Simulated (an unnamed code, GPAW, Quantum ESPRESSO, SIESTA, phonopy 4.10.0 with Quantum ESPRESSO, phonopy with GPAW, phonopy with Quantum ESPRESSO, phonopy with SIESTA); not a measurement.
## SrTiTe3 (Pm-3m): zone-centre modes from displaced atoms

Wanted: relaxed cell and Γ modes of SrTiTe3 (Pm-3m), from more than one program.

Method: DFT LDA, scalar-relativistic, plane waves, JTH PAW pseudopotentials (first level), in Quantum ESPRESSO 7.5.

The structure was built from a prototype and need not be the compound's stable phase.

## 1. Starting point

The structure is cubic, space group Pm-3m (No. 221). The conventional cell has a = 5.471 Å, b = 5.471 Å, c = 5.471 Å, α = 90.00°, β = 90.00°, γ = 90.00°. Nearest to Sr lie 12 Te at 3.87 Å. Nearest to Ti lie 6 Te at 2.74 Å. Nearest to Te lie 2 Ti at 2.74 Å and 4 Sr at 3.87 Å. Farther neighbours and most contacts between anions are not listed.

## 2. A first look

A cheap run with smearing and empty bands tells whether the crystal has a gap, which sets the smearing width and the k meshes later on.

This step: DFT LDA, scalar-relativistic, plane waves, PAW; PAW set soft_1 (unnamed code).

Contents of input.yaml:

```yaml
crystal:
  lattice:
    - [5.4708, 0.0, 0.0]
    - [0.0, 5.4708, 0.0]
    - [0.0, 0.0, 5.4708]
  atoms:
    - { symbol: Sr, position: [0.0, 0.0, 0.0] }
    - { symbol: Ti, position: [0.5, 0.5, 0.5] }
    - { symbol: Te, position: [0.5, 0.5, 0.0] }
    - { symbol: Te, position: [0.5, 0.0, 0.5] }
    - { symbol: Te, position: [0.0, 0.5, 0.5] }
kpoints:
  mp_grid: { grid: [4, 4, 4] }
hamiltonian:
  xc: lda
  pseudopotentials: { kind: paw, paw: { folder: soft_1 }, xc_functional: pbe }
scf:
  occupations: { method: gaussian, width: 0.1 }
output:
  forces: true
  stress: true
  eigenvalues: true
```

The run is started by

```sh
dft run input.yaml --threads 4 --pin off --max-ram 9216MiB --backend cpu --events-out ev --progress --plain --runs-dir out
```

Numbers of over 12 decimals in the logs are rounded to 6 here.

Log:

```text
Engine: dft, aarch64-unknown-linux-gnu
Pseudopotentials: kind: paw
Pseudopotential: Sr, paw, valence charge 10, recommended cutoff 420 eV (normal), soft_1/Sr.paw
Pseudopotential: Ti, paw, valence charge 12, recommended cutoff 420 eV (normal), soft_1/Ti.paw
Pseudopotential: Te, paw, valence charge 16, recommended cutoff 420 eV (normal), soft_1/Te.paw
Functional definition: SPW92
  exchange = slater_x
  correlation = pw_c
Crystal: 5 atoms, lattice volume = 163.739 Å³
Basis set: ecut = 420 eV, 3191 PW (Γ)
Bands: 42, of which v1, the nominal top of the filled ones, is band 35 counted from 1 (34 counted from 0)
Symmetry: 48 space group operations
Space group: Pm-3m (ITA 221), of the structure as read, at distance tolerance 5.5e-5 Å
k-points: 10 of 64
Non-local potential: Sr, projectors of the file, l = 0: 3, l = 1: 2, l = 2: 2
Non-local potential: Ti, projectors of the file, l = 0: 3, l = 1: 2, l = 2: 3, l = 3: 1
[...]
--- Forces (eV/Å), atoms counted from 1 ---
  atom   1  Sr    -0.00000000     0.00000000    -0.00000000
  atom   2  Ti    -0.00000000     0.00000000     0.00000000
  atom   3  Te    -0.00000000    -0.00000000    -0.00000000
  atom   4  Te    -0.00000000    -0.00000000    -0.00000000
  atom   5  Te     0.00000000    -0.00000000     0.00000000
  max |Σ_I F_I| component: 1.09e-29 eV/Å
--- Stress (GPa, compression-positive) ---
       -4.376919       0.000000       0.000000
       -0.000000      -4.376919       0.000000
        0.000000       0.000000      -4.376919
  P = ⅓ Tr σ = -4.3769 GPa (-43.769 kbar)
--- Band table (eV; the first three rows and the last of 10) ---
  k-point 0: bands = [... 31 lower, 7.1534, 7.8634, 7.8634, 7.8634, 8.0725, 8.0725, 8.0725, 8.8515, ... 3 higher]
  k-point 1: bands = [... 31 lower, 6.5873, 6.6453, 7.7159, 7.7159, 7.8979, 8.8516, 8.8516, 8.9254, ... 3 higher]
  k-point 2: bands = [... 31 lower, 5.7517, 6.2843, 7.6344, 7.6344, 7.9337, 8.9498, 9.2488, 9.2488, ... 3 higher]
  k-point 9: bands = [... 31 lower, 5.3666, 8.6832, 8.6832, 8.6832, 9.0588, 9.0998, 9.0998, 9.0998, ... 3 higher]
[key lines of the parts left out:]
SCF converged after 9 iterations
Free energy (F): -26380.460271 eV
Fermi energy:    8.283360 eV
```

Run time: 2 s. Hardware: 4 threads of Arm Neoverse V1, shared host; peak memory 0.48 GiB.

Worked out from the results:

- pressure: -4.377 GPa
- volume per atom: 32.75 Å³
- gap on the k-mesh: 0 eV

No gap opens on this mesh, so smearing is kept; the start stands at -4.4 GPa.

## 3. Relaxing the cell, Quantum ESPRESSO LDA

A level has its own equilibrium cell, which is sought here; levels that aren't relaxed below take the first one's cell. Plane waves with JTH PAW potentials: the basis doesn't move with the atoms and converges with the cutoff.

This step: DFT LDA, scalar-relativistic, plane waves, JTH PAW pseudopotentials (Quantum ESPRESSO 7.5).

Contents of relax.py:

```python
import os
import numpy as np
from ase.io import read, write
from ase.calculators.espresso import Espresso, EspressoProfile
from ase.constraints import FixSymmetry
from ase.optimize import BFGS
from ase.filters import FrechetCellFilter

def calculator(label):
    return Espresso(profile=EspressoProfile(command='mpirun -n 4 pw.x -nk 4', pseudo_dir=os.path.abspath('pseudo')), directory=label,
                    pseudopotentials={'Sr': 'Sr.upf', 'Ti': 'Ti.upf', 'Te': 'Te.upf'}, kpts=(8, 8, 8),
                    input_data=dict(ecutwfc=54.0, ecutrho=270.0, occupations='smearing', smearing='fd', degauss=0.00735, conv_thr=1e-10,
                                    mixing_beta=0.7, electron_maxstep=200, tprnfor=True, tstress=True))

atoms = read('POSCAR')
atoms.set_constraint(FixSymmetry(atoms, symprec=1e-3))
atoms.calc = calculator('relax')
opt = BFGS(FrechetCellFilter(atoms), trajectory='relax.traj')
if not opt.run(fmax=0.002, steps=80):
    raise RuntimeError('relaxation not converged')
print('cell', atoms.cell.cellpar().round(4), 'volume per atom', round(atoms.get_volume() / len(atoms), 4))
```

Contents of POSCAR:

```
Sr Ti Te
 1.0000000000000000
     5.4707999999999997    0.0000000000000000    0.0000000000000000
     0.0000000000000000    5.4707999999999997    0.0000000000000000
     0.0000000000000000    0.0000000000000000    5.4707999999999997
 Sr  Ti  Te 
   1   1   3
Direct
  0.0000000000000000  0.0000000000000000  0.0000000000000000
  0.5000000000000000  0.5000000000000000  0.5000000000000000
  0.5000000000000000  0.5000000000000000  0.0000000000000000
  0.5000000000000000  0.0000000000000000  0.5000000000000000
  0.0000000000000000  0.5000000000000000  0.5000000000000000
```

The run is started by

```sh
python relax.py
```

Log:

```text
[clock times left out]
Step          Energy          fmax
BFGS:    0   -20229.900552        0.822110
BFGS:    1   -20229.928405        0.763193
BFGS:    2   -20230.087269        0.093420
BFGS:    3   -20230.089466        0.008918
BFGS:    4   -20230.089475        0.000165
cell [ 5.3105  5.3105  5.3105 90.     90.     90.    ] volume per atom 29.952
```

The steps of the relaxation:

```
step  energy less that of the first step (eV)  volume (Å³)
   1                                   0.0000       163.74
   2                                  -0.0279       162.59
   3                                  -0.1867       148.41
   4                                  -0.1889       149.89
   5                                  -0.1889       149.76
```

```
conventional cell, symmetrised  before  after  change
                         a (Å)   5.471  5.310  -2.9 %
                         b (Å)   5.471  5.310  -2.9 %
                         c (Å)   5.471  5.310  -2.9 %
              volume (Å³/atom)   32.75  29.95  -8.5 %
```

The relaxed structure:

```xyz
5
Lattice="5.3105 0.0000 0.0000 0.0000 5.3105 0.0000 0.0000 0.0000 5.3105" Properties=species:S:1:pos:R:3 pbc="T T T"
Sr    0.0000    0.0000    0.0000
Ti    2.6552    2.6552    2.6552
Te    2.6552    2.6552    0.0000
Te    2.6552    0.0000    2.6552
Te    0.0000    2.6552    2.6552
```

Worked out from the results:

| Item | Value |
| --- | --- |
| volume per atom | 29.95 Å³ |

The cutoff is raised for this step, since the stress converges more slowly than the forces and a low one would shrink the cell.

## 4. Forces on displaced atoms, Quantum ESPRESSO LDA (own cell)

At the zone centre all cells move alike, so single atoms of the unit cell are moved, by 0.01 Å along the few directions that symmetry leaves unlike.

Contents of forces.py:

```python
import os
import numpy as np
from ase.io import read, write
from ase.calculators.espresso import Espresso, EspressoProfile
from glob import glob

def calculator(label):
    return Espresso(profile=EspressoProfile(command='mpirun -n 4 pw.x -nk 4', pseudo_dir=os.path.abspath('pseudo')), directory=label,
                    pseudopotentials={'Sr': 'Sr.upf', 'Ti': 'Ti.upf', 'Te': 'Te.upf'}, kpts=(8, 8, 8),
                    input_data=dict(ecutwfc=40.0, ecutrho=200.0, occupations='smearing', smearing='fd', degauss=0.00735, conv_thr=1e-10,
                                    mixing_beta=0.7, electron_maxstep=200, tprnfor=True, tstress=False))

forces = []
for name in sorted(glob('POSCAR-*')):
    atoms = read(name, format='vasp')
    atoms.calc = calculator(name.replace('POSCAR', 'disp'))
    forces.append(atoms.get_forces())
    print(name, 'energy', round(atoms.get_potential_energy(), 6), 'eV  largest force', round(float(abs(forces[-1]).max()), 5), 'eV/A', flush=True)
np.save('forces.npy', np.array(forces))
```

Contents of POSCAR:

```
Sr Ti Te
 1.0000000000000000
     5.3104601999999987    0.0000000000000000    0.0000000000000000
     0.0000000000000000    5.3104601999999987    0.0000000000000000
     0.0000000000000000    0.0000000000000000    5.3104601999999987
 Sr  Ti  Te 
   1   1   3
Direct
  0.0000000000000000  0.0000000000000000  0.0000000000000000
  0.5000000000000000  0.5000000000000000  0.5000000000000000
  0.5000000000000000  0.5000000000000000  0.0000000000000000
  0.5000000000000000  0.0000000000000000  0.5000000000000000
  0.0000000000000000  0.5000000000000000  0.5000000000000000
```

Contents of displace.py:

```python
import phonopy
from phonopy.interface.calculator import read_crystal_structure, write_supercells_with_displacements

cell, info = read_crystal_structure('POSCAR', interface_mode='vasp')
ph = phonopy.Phonopy(cell, supercell_matrix=[1, 1, 1], primitive_matrix='P')
ph.generate_displacements(distance=0.01)
write_supercells_with_displacements('vasp', ph.supercell, ph.supercells_with_displacements)
ph.save('phonopy_disp.yaml')
print(len(ph.supercells_with_displacements), 'displaced supercells of', len(ph.supercell), 'atoms')
```

The run is started by

```sh
python displace.py
python forces.py
```

Log:

```text
POSCAR-001 energy -20230.085186 eV  largest force 0.005 eV/A
POSCAR-002 energy -20230.084917 eV  largest force 0.07907 eV/A
POSCAR-003 energy -20230.084863 eV  largest force 0.08454 eV/A
```

The largest force components lie between 0.005 and 0.085 eV/Å. The forces are taken at 40 Ry, well under the cutoff of the relaxation, so they carry a larger basis error.

## 5. Force constants by phonopy, Quantum ESPRESSO LDA (own cell)

Forces over shifts give the constants, symmetry fills in the rest, and the drift of the forces is removed so that the acoustic modes vanish at Γ.

Contents of phonons.py:

```python
import numpy as np
import phonopy

ph = phonopy.load('phonopy_disp.yaml', produce_fc=False, is_nac=False)
f = np.load('forces.npy')
ph.forces = f - f.mean(axis=1, keepdims=True)
ph.produce_force_constants()
ph.symmetrize_force_constants()
ph.run_qpoints([[0, 0, 0]])
print('THz', np.round(ph.qpoints.frequencies[0], 3))
ph.set_irreps([0, 0, 0], degeneracy_tolerance=0.05)
ph.show_irreps()
```

The run is started by

```sh
python phonons.py
```

Log:

```text
THz [-1.353 -1.353 -1.353 -1.154 -1.154 -1.154 -0.94  -0.94  -0.94  -0.
  0.     0.     7.076  7.076  7.076]

-------------------------------
  Irreducible representations
-------------------------------
q-point: [0. 0. 0.]
Point group: m-3m
Point group at q-point: m-3m

Original rotation matrices:

     1         2         3         4         5         6
 --------  --------  --------  --------  --------  --------
  1  0  0  -1  0  0   0 -1  0   0  1  0  -1  0  0   1  0  0
  0  1  0   0 -1  0   1  0  0  -1  0  0   0 -1  0   0  1  0
  0  0  1   0  0 -1   0  0  1   0  0 -1   0  0  1   0  0 -1

     7         8         9        10        11        12
 --------  --------  --------  --------  --------  --------
  0  1  0   0 -1  0   1  0  0  -1  0  0   0 -1  0   0  1  0
 -1  0  0   1  0  0   0 -1  0   0  1  0  -1  0  0   1  0  0
  0  0  1   0  0 -1   0  0 -1   0  0  1   0  0 -1   0  0  1

    13        14        15        16        17        18
 --------  --------  --------  --------  --------  --------
 -1  0  0   1  0  0   0  1  0   0 -1  0   0  0  1   0  0 -1
  0  1  0   0 -1  0   1  0  0  -1  0  0   1  0  0  -1  0  0
  0  0 -1   0  0  1   0  0 -1   0  0  1   0  1  0   0 -1  0

    19        20        21        22        23        24
 --------  --------  --------  --------  --------  --------
  0  0  1   0  0 -1   0  0  1   0  0 -1   0  0  1   0  0 -1
  0 -1  0   0  1  0  -1  0  0   1  0  0   0  1  0   0 -1  0
  1  0  0  -1  0  0   0 -1  0   0  1  0  -1  0  0   1  0  0

    25        26        27        28        29        30
 --------  --------  --------  --------  --------  --------
  0  0 -1   0  0  1   0  0 -1   0  0  1   0  0 -1   0  0  1
  1  0  0  -1  0  0   0 -1  0   0  1  0  -1  0  0   1  0  0
  0 -1  0   0  1  0  -1  0  0   1  0  0   0  1  0   0 -1  0

    31        32        33        34        35        36
 --------  --------  --------  --------  --------  --------
  0  0 -1   0  0  1   0  1  0   0 -1  0   1  0  0  -1  0  0
[...]
37        38        39        40        41        42
 --------  --------  --------  --------  --------  --------
[...]
43        44        45        46        47        48
 --------  --------  --------  --------  --------  --------
[...]
Transformation matrix:

 1.000  0.000  0.000
 0.000  1.000  0.000
 0.000  0.000  1.000

Rotation matrices after transformation matrix:

     E         i        C4        S4       C4^2       sgh
 --------  --------  --------  --------  --------  --------
[...]
C4        S4       C4^2       sgh       C2        sgd
 --------  --------  --------  --------  --------  --------
[...]
C4^2       sgh       C2        sgd       C3        S6
 --------  --------  --------  --------  --------  --------
[...]
C2        sgd       C3        S6        C4        S4
 --------  --------  --------  --------  --------  --------
[...]
C3        S6        C2        sgd       C3        S6
 --------  --------  --------  --------  --------  --------
[...]
C4        S4        C3        S6        C4        S4
 --------  --------  --------  --------  --------  --------
[...]
0  1  0   0 -1  0   0  0  1   0  0 -1   0  0  1   0  0 -1
  1  0  0  -1  0  0   1  0  0  -1  0  0   0 -1  0   0  1  0

    C3        S6        C2        sgd       C3        S6
 --------  --------  --------  --------  --------  --------
  0 -1  0   0  1  0  -1  0  0   1  0  0   0 -1  0   0  1  0
  0  0  1   0  0 -1   0  0  1   0  0 -1   0  0 -1   0  0  1
 -1  0  0   1  0  0   0  1  0   0 -1  0   1  0  0  -1  0  0

    C2        sgd       C3        S6        C4        S4
 --------  --------  --------  --------  --------  --------
 -1  0  0   1  0  0   0  1  0   0 -1  0   1  0  0  -1  0  0
  0  0 -1   0  0  1   0  0 -1   0  0  1   0  0 -1   0  0  1
  0 -1  0   0  1  0  -1  0  0   1  0  0   0  1  0   0 -1  0

Character table:

  1 (  -1.353): T1u
    ( 3,   0.0) ( 3, 180.0) ( 1,   0.0) ( 1, 180.0) ( 1, 180.0) ( 1,   0.0)
    ( 1,   0.0) ( 1, 180.0) ( 1, 180.0) ( 1,   0.0) ( 1, 180.0) ( 1,   0.0)
    ( 1, 180.0) ( 1,   0.0) ( 1, 180.0) ( 1,   0.0) ( 0,   0.0) ( 0,   0.0)
    ( 1, 180.0) ( 1,   0.0) ( 0,   0.0) ( 0,   0.0) ( 1,   0.0) ( 1, 180.0)
    ( 0,   0.0) ( 0,   0.0) ( 1, 180.0) ( 1,   0.0) ( 0,   0.0) ( 0,   0.0)
    ( 1,   0.0) ( 1, 180.0) ( 0,   0.0) ( 0,   0.0) ( 1,   0.0) ( 1, 180.0)
    ( 0,   0.0) ( 0,   0.0) ( 1, 180.0) ( 1,   0.0) ( 0,   0.0) ( 0,   0.0)
    ( 1, 180.0) ( 1,   0.0) ( 0,   0.0) ( 0,   0.0) ( 1,   0.0) ( 1, 180.0)

  4 (  -1.154): T2u
    ( 3,   0.0) ( 3, 180.0) ( 1, 180.0) ( 1,   0.0) ( 1, 180.0) ( 1,   0.0)
    ( 1, 180.0) ( 1,   0.0) ( 1, 180.0) ( 1,   0.0) ( 1,   0.0) ( 1, 180.0)
    ( 1, 180.0) ( 1,   0.0) ( 1,   0.0) ( 1, 180.0) ( 0,   0.0) ( 0,   0.0)
    ( 1,   0.0) ( 1, 180.0) ( 0,   0.0) ( 0,   0.0) ( 1, 180.0) ( 1,   0.0)
    ( 0,   0.0) ( 0,   0.0) ( 1,   0.0) ( 1, 180.0) ( 0,   0.0) ( 0,   0.0)
    ( 1, 180.0) ( 1,   0.0) ( 0,   0.0) ( 0,   0.0) ( 1, 180.0) ( 1,   0.0)
    ( 0,   0.0) ( 0,   0.0) ( 1,   0.0) ( 1, 180.0) ( 0,   0.0) ( 0,   0.0)
    ( 1,   0.0) ( 1, 180.0) ( 0,   0.0) ( 0,   0.0) ( 1, 180.0) ( 1,   0.0)

  7 (  -0.940): T1u
[...]
10 (   0.000): T1u
[...]
13 (   7.076): T1u
    ( 3,   0.0) ( 3, 180.0) ( 1,   0.0) ( 1, 180.0) ( 1, 180.0) ( 1,   0.0)
    ( 1,   0.0) ( 1, 180.0) ( 1, 180.0) ( 1,   0.0) ( 1, 180.0) ( 1,   0.0)
    ( 1, 180.0) ( 1,   0.0) ( 1, 180.0) ( 1,   0.0) ( 0,   0.0) ( 0,   0.0)
    ( 1, 180.0) ( 1,   0.0) ( 0,   0.0) ( 0,   0.0) ( 1,   0.0) ( 1, 180.0)
    ( 0,   0.0) ( 0,   0.0) ( 1, 180.0) ( 1,   0.0) ( 0,   0.0) ( 0,   0.0)
    ( 1,   0.0) ( 1, 180.0) ( 0,   0.0) ( 0,   0.0) ( 1,   0.0) ( 1, 180.0)
    ( 0,   0.0) ( 0,   0.0) ( 1, 180.0) ( 1,   0.0) ( 0,   0.0) ( 0,   0.0)
    ( 1, 180.0) ( 1,   0.0) ( 0,   0.0) ( 0,   0.0) ( 1,   0.0) ( 1, 180.0)
```

Numbers from this step:

```yaml
highest_optical_zone_centre_mode_no_lo_to_term: 236.0 cm⁻¹
lowest_optical_zone_centre_mode: -45.12 cm⁻¹
```

No LO-TO term; unit eigenvectors of the mass-weighted matrix. Modes at Γ, with each element's share of the kinetic energy (negative means imaginary):

```
mode  frequency (cm⁻¹)  symmetry  Sr %  Ti %  Te %
   1             -45.1       T1u    70    14    16
   2             -45.1       T1u    70    14    16
   3             -45.1       T1u    70    14    16
   4             -38.5       T2u     0     0   100
   5             -38.5       T2u     0     0   100
   6             -38.5       T2u     0     0   100
   7             -31.4       T1u    13    26    61
   8             -31.4       T1u    13    26    61
   9             -31.4       T1u    13    26    61
  10               0.0       T1u    17     9    74
  11               0.0       T1u    17     9    74
  12               0.0       T1u    17     9    74
  13             236.0       T1u     0    51    49
  14             236.0       T1u     0    51    49
  15             236.0       T1u     0    51    49
```

Displacements in mode 1 (-45.1 cm⁻¹), the largest set to 1:
```
Sr1  0.00 -0.12  1.00
Ti2  0.00  0.07 -0.61
Te3  0.00  0.00 -0.39
Te4  0.00  0.05 -0.03
Te5  0.00  0.00 -0.03
```

Displacements in mode 14 (236.0 cm⁻¹), the largest set to 1:
```
Sr1  0.00  0.00  0.01
Ti2  0.00 -0.42  1.00
Te3  0.00 -0.04 -0.59
Te4  0.00  0.25  0.10
Te5  0.00 -0.04  0.10
```

The lowest optical mode at Γ is imaginary, 45i cm⁻¹.

## 6. The level's own cell, GPAW LDA

A level has its own equilibrium cell, which is sought here; levels that aren't relaxed below take the first one's cell. Plane waves don't move with the atoms and converge with the cutoff; the PAW setups add fixed atomic parts.

This step: DFT LDA, scalar-relativistic, plane waves, GPAW PAW setups (GPAW 26.7.0).

Contents of relax.py:

```python
import os
import numpy as np
from ase.io import read, write
from gpaw import GPAW, PW, FermiDirac
from ase.constraints import FixSymmetry
from ase.optimize import BFGS
from ase.filters import FrechetCellFilter

def calculator(label):
    return GPAW(mode=PW(650), xc='LDA', kpts={'size': (8, 8, 8), 'gamma': True}, occupations=FermiDirac(0.1),
                convergence={'forces': 1e-4, 'density': 1e-7}, maxiter=200, txt=label + '.txt')

atoms = read('POSCAR')
atoms.set_constraint(FixSymmetry(atoms, symprec=1e-3))
atoms.calc = calculator('relax')
opt = BFGS(FrechetCellFilter(atoms), trajectory='relax.traj')
if not opt.run(fmax=0.002, steps=80):
    raise RuntimeError('relaxation not converged')
print('cell', atoms.cell.cellpar().round(4), 'volume per atom', round(atoms.get_volume() / len(atoms), 4))
```

POSCAR is that of step 4.

The run is started by

```sh
mpirun -n 4 gpaw python relax.py
```

Log:

```text
[clock times left out]
Step          Energy          fmax
BFGS:    0      -25.235682        0.061371
BFGS:    1      -25.235801        0.056059
BFGS:    2      -25.235977        0.000336
cell [ 5.2997  5.2997  5.2997 90.     90.     90.    ] volume per atom 29.7706
cell [ 5.2997  5.2997  5.2997 90.     90.     90.    ] volume per atom 29.7706
cell [ 5.2997  5.2997  5.2997 90.     90.     90.    ] volume per atom 29.7706
cell [ 5.2997  5.2997  5.2997 90.     90.     90.    ] volume per atom 29.7706
```

The steps of the relaxation:

```
step  energy less that of the first step (eV)  volume (Å³)
   1                                   0.0000       149.76
   2                                  -0.0001       149.68
   3                                  -0.0003       148.85
```

```
conventional cell, symmetrised  before  after  change
                         a (Å)   5.310  5.300  -0.2 %
                         b (Å)   5.310  5.300  -0.2 %
                         c (Å)   5.310  5.300  -0.2 %
              volume (Å³/atom)   29.95  29.77  -0.6 %
```

The relaxed structure:

```
CELL_PARAMETERS angstrom
5.29971 0.00000 0.00000
0.00000 5.29971 0.00000
0.00000 0.00000 5.29971
ATOMIC_POSITIONS crystal
Sr 0.00000 0.00000 0.00000
Ti 0.50000 0.50000 0.50000
Te 0.50000 0.50000 0.00000
Te 0.50000 0.00000 0.50000
Te 0.00000 0.50000 0.50000
```

Worked out from the results:

* volume per atom: 29.77 Å³

Its volume is 0.6 % below that of the first level. The cutoff is raised for this step, since the stress converges more slowly than the forces and a low one would shrink the cell.

(Continued in part 2 of 3.)

[Host names and launcher messages were left out of these logs when they were recorded.]

[Logs are printed without paths, hosts, clocks, repeated set-up lines and the standing remarks that a program may print on its own settings, such as how far it seeks lower states.]

[Hosts, paths, dates, database ids (printed as entryN), source tags and the programs' standing remarks are cut or masked in the printed files.]
